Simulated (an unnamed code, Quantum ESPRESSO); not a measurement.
# Gate doping of Cl-CC-Cl chair, 1 layer, part 2 of 7

How rigid are the bands of Cl-CC-Cl chair, 1 layer under field-effect doping?

Quantum ESPRESSO 7.5; plane-wave DFT, PBE, GBRV ultrasoft pseudopotentials; geometry by the unnamed code with PAW datasets.

So far: The starting structure; Relaxation with the unnamed code.

## 3. SCF with pw.x: neutral sheet, no gate

The neutral sheet is the reference for densities and bands.

Level of this step: plane-wave DFT, PBE, GBRV ultrasoft pseudopotentials (Quantum ESPRESSO 7.5).

g0.in

```
&control
  prefix = 'g0'
  outdir = './out'
  pseudo_dir = './pseudo'
  calculation = 'scf'
  tprnfor = .true.
  tefield = .true.
  dipfield = .true.
/
&system
  ibrav = 0
  nat = 4
  ntyp = 2
  ecutwfc = 40
  ecutrho = 200
  occupations = 'smearing'
  smearing = 'fd'
  degauss = 0.004
  edir = 3
  emaxpos = 0.210506
  eopreg = 0.01
  eamp = 0.0
  nbnd = 17
/
&electrons
  conv_thr = 1e-07
  mixing_beta = 0.4
  electron_maxstep = 120
  mixing_mode = 'local-TF'
/
ATOMIC_SPECIES
  Cl  35.4500  cl_pbe_v1.4.uspp.F.UPF
  C   12.0110  c_pbe_v1.2.uspp.F.UPF
CELL_PARAMETERS angstrom
  2.91236399479853 -0.00000000000000 -0.00000000000000
  -1.45618199739926 2.52218120456265 -0.00000000000000
  -0.00000000000000 -0.00000000000000 26.06666666670000
ATOMIC_POSITIONS crystal
  Cl  0.666666666667 0.333333333333 0.422980793916
  C   0.666666666667 0.333333333333 0.490235704282
  C   0.333333333333 0.666666666667 0.509764295302
  Cl  0.333333333333 0.666666666667 0.577019206500
K_POINTS automatic
  18 18 1 0 0 0
```

Command:

```bash
$ OMP_NUM_THREADS=1 mpirun -n 4 pw.x -nk 4 -in g0.in > g0.out
```

Output:

```text
Program PWSCF v.7.5 starts
[citation notice left out]

     Parallel version (MPI & OpenMP), running on       4 processor cores
     Number of MPI processes:                 4
     Threads/MPI process:                     1

     MPI processes distributed on     1 nodes
[...]
Current dimensions of program PWSCF are:
     Max number of different atomic species (ntypx) = 10
     Max number of k-points (npk) =  40000
     Max angular momentum in pseudopotentials (lmaxx) =  4
     Presently no symmetry can be used with electric field

     K-points division:     npool     =       4
     Subspace diagonalization in iterative solution of the eigenvalue problem:
     a serial algorithm will be used

     G-vector sticks info
     --------------------
     sticks:   dense  smooth     PW     G-vecs:    dense   smooth      PW
     Sum         421     337    121                61901    44023    9189

     Using Slab Decomposition

     bravais-lattice index     =            0
     lattice parameter (alat)  =       5.5036  a.u.
     unit-cell volume          =    1292.1235 (a.u.)^3
     number of atoms/cell      =            4
     number of atomic types    =            2
     number of electrons       =        22.00
     number of Kohn-Sham states=           17
     kinetic-energy cutoff     =      40.0000  Ry
     charge density cutoff     =     200.0000  Ry
     scf convergence threshold =      1.0E-07
     mixing beta               =       0.4000
     number of iterations used =            8  local-TF  mixing
     Exchange-correlation= SLA  PW   PBE  PBE
                           (   1   4   3   4   0   0   0)

     celldm(1)=   5.503570  celldm(2)=   0.000000  celldm(3)=   0.000000
     celldm(4)=   0.000000  celldm(5)=   0.000000  celldm(6)=   0.000000

     crystal axes: (cart. coord. in units of alat)
               a(1) = (   1.000000  -0.000000  -0.000000 )
               a(2) = (  -0.500000   0.866025  -0.000000 )
               a(3) = (  -0.000000  -0.000000   8.950346 )

     reciprocal axes: (cart. coord. in units 2 pi/alat)
               b(1) = (  1.000000  0.577350  0.000000 )
               b(2) = (  0.000000  1.154701  0.000000 )
               b(3) = (  0.000000  0.000000  0.111728 )

     PseudoPot. # 1 for Cl read from file:
     ./pseudo/cl_pbe_v1.4.uspp.F.UPF
     Pseudo is Ultrasoft + core correction, Zval =  7.0
     Generated by new atomic code, or converted to UPF format
     Using radial grid of  909 points,  6 beta functions with:
                l(1) =   0
                l(2) =   0
                l(3) =   1
                l(4) =   1
                l(5) =   2
                l(6) =   2
     Q(r) pseudized with  8 coefficients,  rinner =    1.300   1.300   1.300
                                                       1.300   1.300

     PseudoPot. # 2 for C  read from file:
     ./pseudo/c_pbe_v1.2.uspp.F.UPF
     Pseudo is Ultrasoft + core correction, Zval =  4.0
     Generated by new atomic code, or converted to UPF format
     Using radial grid of  721 points,  4 beta functions with:
                l(1) =   0
                l(2) =   0
                l(3) =   1
                l(4) =   1
     Q(r) pseudized with  8 coefficients,  rinner =    1.100   1.100   1.100

     atomic species   valence    mass     pseudopotential
     Cl                7.00    35.45000     Cl( 1.00)
     C                 4.00    12.01100     C ( 1.00)

     No symmetry found

   Cartesian axes

     site n.     atom                  positions (alat units)
         1        Cl     tau(   1) = (   0.5000000   0.2886751   3.7858246  )
         2        C      tau(   2) = (   0.5000000   0.2886751   4.3877794  )
         3        C      tau(   3) = (  -0.0000000   0.5773503   4.5625670  )
         4        Cl     tau(   4) = (  -0.0000000   0.5773503   5.1645218  )

     number of k points=   164  Fermi-Dirac smearing, width (Ry)=  0.0040

     Number of k-points >= 100: set verbosity='high' to print them.

     Dense  grid:    61901 G-vectors     FFT dimensions: (  25,  25, 225)

     Smooth grid:    44023 G-vectors     FFT dimensions: (  24,  24, 200)

     Initial potential from superposition of free atoms

     starting charge      21.9999, renormalised to      22.0000

     negative rho (up, down):  3.022E-02 0.000E+00

     Adding external electric field

     Computed dipole along edir(3) :
        Dipole                0.0000 Ry au,          0.0000 Debye
        Dipole field          0.0000 Ry au,

        Potential amp.       -0.0000 Ry
        Total length         48.7663 bohr

     Starting wfcs are   16 randomized atomic wfcs +    1 random wfcs

     Self-consistent Calculation

     iteration #  1     ecut=    40.00 Ry     beta= 0.40
     Davidson diagonalization with overlap
     ethr =  1.00E-02,  avg # of iterations =  6.5

     Threshold (ethr) on eigenvalues was too large:
     Diagonalizing with lowered threshold

     Davidson diagonalization with overlap
     ethr =  3.84E-04,  avg # of iterations =  5.0

     negative rho (up, down):  3.061E-02 0.000E+00

     Adding external electric field

     Computed dipole along edir(3) :
        Dipole               -0.0278 Ry au,         -0.0707 Debye
        Dipole field         -0.0003 Ry au,

        Potential amp.        0.0264 Ry
        Total length         48.7663 bohr

     total energy              =     -89.35400382 Ry
     estimated scf accuracy    <       0.08542639 Ry

     iteration #  2     ecut=    40.00 Ry     beta= 0.40
[...]
negative rho (up, down):  3.159E-02 0.000E+00

[...]
Dipole               -0.1081 Ry au,         -0.2748 Debye
[...]
total energy              =     -89.34152050 Ry
     estimated scf accuracy    <       0.04391434 Ry

     iteration #  3     ecut=    40.00 Ry     beta= 0.40
[...]
negative rho (up, down):  3.030E-02 0.000E+00

[...]
Dipole               -0.1409 Ry au,         -0.3582 Debye
[...]
total energy              =     -89.34454459 Ry
     estimated scf accuracy    <       0.00375475 Ry

     iteration #  4     ecut=    40.00 Ry     beta= 0.40
[...]
negative rho (up, down):  2.967E-02 0.000E+00

[...]
Dipole               -0.1656 Ry au,         -0.4208 Debye
[...]
total energy              =     -89.34458453 Ry
     estimated scf accuracy    <       0.00313479 Ry

     iteration #  5     ecut=    40.00 Ry     beta= 0.40
[...]
negative rho (up, down):  3.089E-02 0.000E+00

[...]
Dipole               -0.1896 Ry au,         -0.4818 Debye
[...]
total energy              =     -89.34436973 Ry
     estimated scf accuracy    <       0.00287821 Ry

     iteration #  6     ecut=    40.00 Ry     beta= 0.40
[...]
negative rho (up, down):  3.289E-02 0.000E+00

[...]
Dipole               -0.2019 Ry au,         -0.5131 Debye
[...]
total energy              =     -89.34424827 Ry
     estimated scf accuracy    <       0.00185595 Ry

     iteration #  7     ecut=    40.00 Ry     beta= 0.40
[...]
negative rho (up, down):  2.990E-02 0.000E+00

[...]
Dipole               -0.1394 Ry au,         -0.3544 Debye
[...]
total energy              =     -89.34400213 Ry
     estimated scf accuracy    <       0.00108597 Ry

     iteration #  8     ecut=    40.00 Ry     beta= 0.40
[...]
negative rho (up, down):  3.009E-02 0.000E+00

[...]
Dipole               -0.1205 Ry au,         -0.3063 Debye
[...]
total energy              =     -89.34394461 Ry
     estimated scf accuracy    <       0.00058185 Ry

     iteration #  9     ecut=    40.00 Ry     beta= 0.40
[...]
negative rho (up, down):  2.966E-02 0.000E+00

[...]
Dipole               -0.0731 Ry au,         -0.1859 Debye
[...]
total energy              =     -89.34377942 Ry
     estimated scf accuracy    <       0.00046752 Ry

     iteration # 10     ecut=    40.00 Ry     beta= 0.40
[...]
c_bands:  1 eigenvalues not converged
     c_bands:  1 eigenvalues not converged
     c_bands:  1 eigenvalues not converged
     c_bands:  1 eigenvalues not converged
     c_bands:  1 eigenvalues not converged
[...]
negative rho (up, down):  3.170E-02 0.000E+00

[...]
Dipole               -0.0216 Ry au,         -0.0550 Debye
[...]
total energy              =     -89.34370202 Ry
     estimated scf accuracy    <       0.00026593 Ry

     iteration # 11     ecut=    40.00 Ry     beta= 0.40
[...]
negative rho (up, down):  3.204E-02 0.000E+00

[...]
Dipole               -0.0139 Ry au,         -0.0353 Debye
[...]
total energy              =     -89.34372269 Ry
     estimated scf accuracy    <       0.00006063 Ry

     iteration # 12     ecut=    40.00 Ry     beta= 0.40
[...]
negative rho (up, down):  3.081E-02 0.000E+00

[...]
Dipole               -0.0074 Ry au,         -0.0188 Debye
[...]
total energy              =     -89.34371368 Ry
     estimated scf accuracy    <       0.00003139 Ry

     iteration # 13     ecut=    40.00 Ry     beta= 0.40
[...]
negative rho (up, down):  3.054E-02 0.000E+00

[...]
Dipole               -0.0035 Ry au,         -0.0089 Debye
[...]
total energy              =     -89.34371404 Ry
     estimated scf accuracy    <       0.00000926 Ry

     iteration # 14     ecut=    40.00 Ry     beta= 0.40
[...]
negative rho (up, down):  3.011E-02 0.000E+00

[...]
Dipole               -0.0002 Ry au,         -0.0005 Debye
[...]
total energy              =     -89.34370961 Ry
     estimated scf accuracy    <       0.00000449 Ry

     iteration # 15     ecut=    40.00 Ry     beta= 0.40
[...]
negative rho (up, down):  2.986E-02 0.000E+00

[...]
Dipole               -0.0002 Ry au,         -0.0005 Debye
[...]
total energy              =     -89.34370954 Ry
     estimated scf accuracy    <       0.00000081 Ry

     iteration # 16     ecut=    40.00 Ry     beta= 0.40
[...]
negative rho (up, down):  2.980E-02 0.000E+00

[...]
Dipole               -0.0003 Ry au,         -0.0007 Debye
[...]
total energy              =     -89.34371052 Ry
     estimated scf accuracy    <       0.00000013 Ry

     iteration # 17     ecut=    40.00 Ry     beta= 0.40
[...]
negative rho (up, down):  2.979E-02 0.000E+00

[...]
Dipole               -0.0004 Ry au,         -0.0010 Debye
[...]
End of self-consistent calculation

     Number of k-points >= 100: set verbosity='high' to print the bands.

     the Fermi energy is     0.1025 ev

!    total energy              =     -89.34371075 Ry
     estimated scf accuracy    <       0.00000006 Ry
     smearing contrib. (-TS)   =      -0.00000000 Ry
     internal energy E=F+TS    =     -89.34371075 Ry

     The total energy is F=E-TS. E is the sum of the following terms:
     one-electron contribution =   -1145.88494419 Ry
     hartree contribution      =     577.91131835 Ry
     xc contribution           =     -25.91545036 Ry
     ewald contribution        =     504.54536545 Ry
     electric field correction =       0.00000000 Ry

     convergence has been achieved in  17 iterations

     negative rho (up, down):  2.979E-02 0.000E+00

     Forces acting on atoms (cartesian axes, Ry/au):

     atom    1 type  1   force =     0.00000003    0.00000003   -0.00019895
     atom    2 type  2   force =    -0.00000005    0.00000001    0.00042709
     atom    3 type  2   force =     0.00000001   -0.00000004   -0.00047467
     atom    4 type  1   force =     0.00000000    0.00000000    0.00024652

     Total force =     0.000713     Total SCF correction =     0.000525
     SCF correction compared to forces is large: reduce conv_thr to get better values

[...]
=------------------------------------------------------------------------------=
   JOB DONE.
=------------------------------------------------------------------------------=
[key lines of the parts left out:]
Dipole field         -0.0000 Ry au,
```

This step gave:

* free energy: -1215.5831 eV
* Fermi energy: 0.1025 eV
* dipole along the normal: -2.08e-4 e·Å
* valence top, on the run's zero: -0.7008 eV
* conduction bottom, on the run's zero: 0.8369 eV
* gap by band count: 1.538 eV

The run needed 17 iterations to bring the estimated error under 1e-07 Ry.

## 4. Density by pp.x

The density shows how far the electrons spill into the vacuum.

g0.rho.in

```
&inputpp
  prefix = 'g0'
  outdir = './out'
  filplot = 'g0.rho.dat'
  plot_num = 0
/
```

Command:

```bash
$ OMP_NUM_THREADS=1 mpirun -n 4 pp.x -in g0.rho.in > g0.rho.out
```

Output:

```text
[banner, memory and clock lines left out]
Program POST-PROC v.7.5 starts

          URL

     ./out/g0.save/

     IMPORTANT: XC functional enforced from input :
     Exchange-correlation= PBE
                           (   1   4   3   4   0   0   0)
     Any further DFT definition will be discarded
     Please, verify this is what you really want

     negative rho (up, down):  2.979E-02 0.000E+00

     Adding external electric field

     Computed dipole along edir(3) :
        Dipole               -0.0004 Ry au,         -0.0010 Debye
        Dipole field         -0.0000 Ry au,

        Potential amp.        0.0004 Ry
        Total length         48.7663 bohr

     Calling punch_plot, plot_num =   0
     Writing data to file  g0.rho.dat
     Message from routine chdens:
     namelist plot not found or invalid, exiting
```

Numbers from this step:

- electrons by integration: 22.00 e

The valence density, planar mean oscillates, so the rows of the table below give means over windows of 1 Å about each position, cut where the curve ends. Its maxima inside the range that stand out by 2 % of the span (Å: e/Å³): 10.9: 0.660, 13.1: 0.802, 15.2: 0.660. Its minima: 12.0: 0.290, 14.0: 0.290.

Mean over planes. Valence density, planar mean against z; means over each step:

```csv
z (Å),"valence density, planar mean (e/Å³)"
7,3.3e-6
8,1.1e-4
9,0.00438
10,0.158
11,0.612
12,0.368
13,0.676
14,0.369
15,0.612
16,0.190
17,0.00575
18,1.4e-4
19,4.2e-6
```

Valence density in the ca plane at fractional y = 0.333, with atoms of Cl and C within 0.2 Å of it. It is the smooth field of the valence electrons, not physical close to the nuclei.

Ten even steps from '0' (0.0 e/Å³) to '9' (1.7 e/Å³), each cell a mean:
```
00000000000000000137963345421112100000000000
00000000000000000169697688620000000000000000
00000000000000000276088887720000000000000000
00000000000000000169996578620011000000000000
00000000000000000025752234321122210000000000
00000000000000000011211112321234310000000000
00000000000000000001110012221245410000000000
00000000000000000012221123321234310000000000
```
Columns run along c (16.0 Å, from fractional 0.15 to 0.76 of the cell), rows up along a (2.9 Å). Atoms in or near the plane, at fractional coordinates: Cl at (0.42, 0.67), C at (0.49, 0.67).

## 5. Potential by pp.x

The neutral sheet's potential is written as the reference.

g0.pot.in

```
&inputpp
  prefix = 'g0'
  outdir = './out'
  filplot = 'g0.pot.dat'
  plot_num = 11
/
```

Command:

```bash
$ OMP_NUM_THREADS=1 mpirun -n 4 pp.x -in g0.pot.in > g0.pot.out
```

[end of part 2 of 7]

[Logs are printed without paths, hosts, clocks, repeated set-up lines and the standing remarks that a program may print on its own settings, such as how far it seeks lower states.]

[Hosts, paths, dates, database ids (printed as entryN), source tags and the programs' standing remarks are cut or masked in the printed files.]

[Maps of the electrostatic potential energy from the unnamed code leave out the sawtooth potential of an applied field or a dipole correction, so their vacuum need not be flat; planar profiles and work functions include it.]
